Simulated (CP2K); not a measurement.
Two runs for the C K edge of benzaldehyde. Run A: CP2K XAS_TDP, all-electron GAPW, PBEh(45%), aug-cc-pVDZ, TDA, no relativity. Run B differs in one setting.

First lines with a strength over 0.0015. A:

```tsv
atom	energy (eV)	states	strength, one atom
C2 (bonded to C, O and H)	281.49	1	0.0616
	286.63	1	0.0168
	286.66	1	0.0082
	287.58	1	0.0016
	288.22	1	0.0030
C3 (bonded to 3 C)	281.16	1	0.0304
	283.30	1	0.0039
	284.01	1	0.0214
	286.28	1	0.0032
	287.18	1	0.0024
C4 (bonded to 2 C and H)	281.02	1	0.0512
	283.00	1	0.0031
	284.66	1	0.0125
	285.66	1	0.0024
	286.31	1	0.0022
C5 (bonded to 2 C and H)	281.43	1	0.0494
	282.62	1	0.0023
	284.42	1	0.0115
	285.47	1	0.0035
	285.68	1	0.0034
C6 (bonded to 2 C and H)	280.99	1	0.0504
	284.55	1	0.0118
	285.48	1	0.0082
	285.83	1	0.0021
	286.35	1	0.0018
```

B:

```tsv
atom	energy (eV)	states	strength, one atom
C2 (bonded to C, O and H)	285.23	1	0.0722
	291.32	1	0.0284
	291.69	1	0.0037
	291.99	1	0.0043
	292.79	1	0.0023
C3 (bonded to 3 C)	285.46	1	0.0443
	288.23	1	0.0057
	288.84	1	0.0155
	290.88	1	0.0017
	291.42	1	0.0070
C4 (bonded to 2 C and H)	285.10	1	0.0616
	289.40	1	0.0212
	290.88	1	0.0038
	291.74	1	0.0016
	292.30	1	0.0057
C5 (bonded to 2 C and H)	285.50	1	0.0603
	289.15	1	0.0191
	290.79	1	0.0041
	290.93	1	0.0026
	291.16	1	0.0047
C6 (bonded to 2 C and H)	285.06	1	0.0609
	289.29	1	0.0196
	290.87	1	0.0022
	290.91	1	0.0077
	290.99	1	0.0019
```

Q: Which was it: scalar relativity switched on, GW2X switched on, the basis, the functional?

The functional (functional from PBEh(45%) to PBEh(60%); the lines alone don't name the new value). A functional moves all lines by electronvolts and changes their spacings and strengths. Against PBEh(45%) in aug-cc-pVDZ, the leading lines move by +3.74 eV (C2, to 285.23), +4.30 eV (C3, to 285.46), +4.08 eV (C4, to 285.10), +4.07 eV (C5, to 285.50) and +4.07 eV (C6, to 285.06); the strength of C2's goes from 0.0616 to 0.0722. The next line of C2 over the strength cut lies 6.09 eV higher, against 5.14.

Run times and hardware (CP2K, core-level spectrum, C7H6O, 14 atoms, basis aug-cc-pVDZ), all on 4 threads of Arm Neoverse V2, shared host:

| level | wall time |
| --- | --- |
| PBEh(45%), all-electron | 81 s |
| PBEh(60%), all-electron | 79 s |

[Banner, clock and machine lines of the logs are left out without a mark of their own.]

[Logs are printed without paths, hosts, clocks, repeated set-up lines and the standing remarks that a program may print on its own settings, such as how far it seeks lower states.]

[Hosts, paths, dates, database ids (printed as entryN), source tags and the programs' standing remarks are cut or masked in the printed files.]
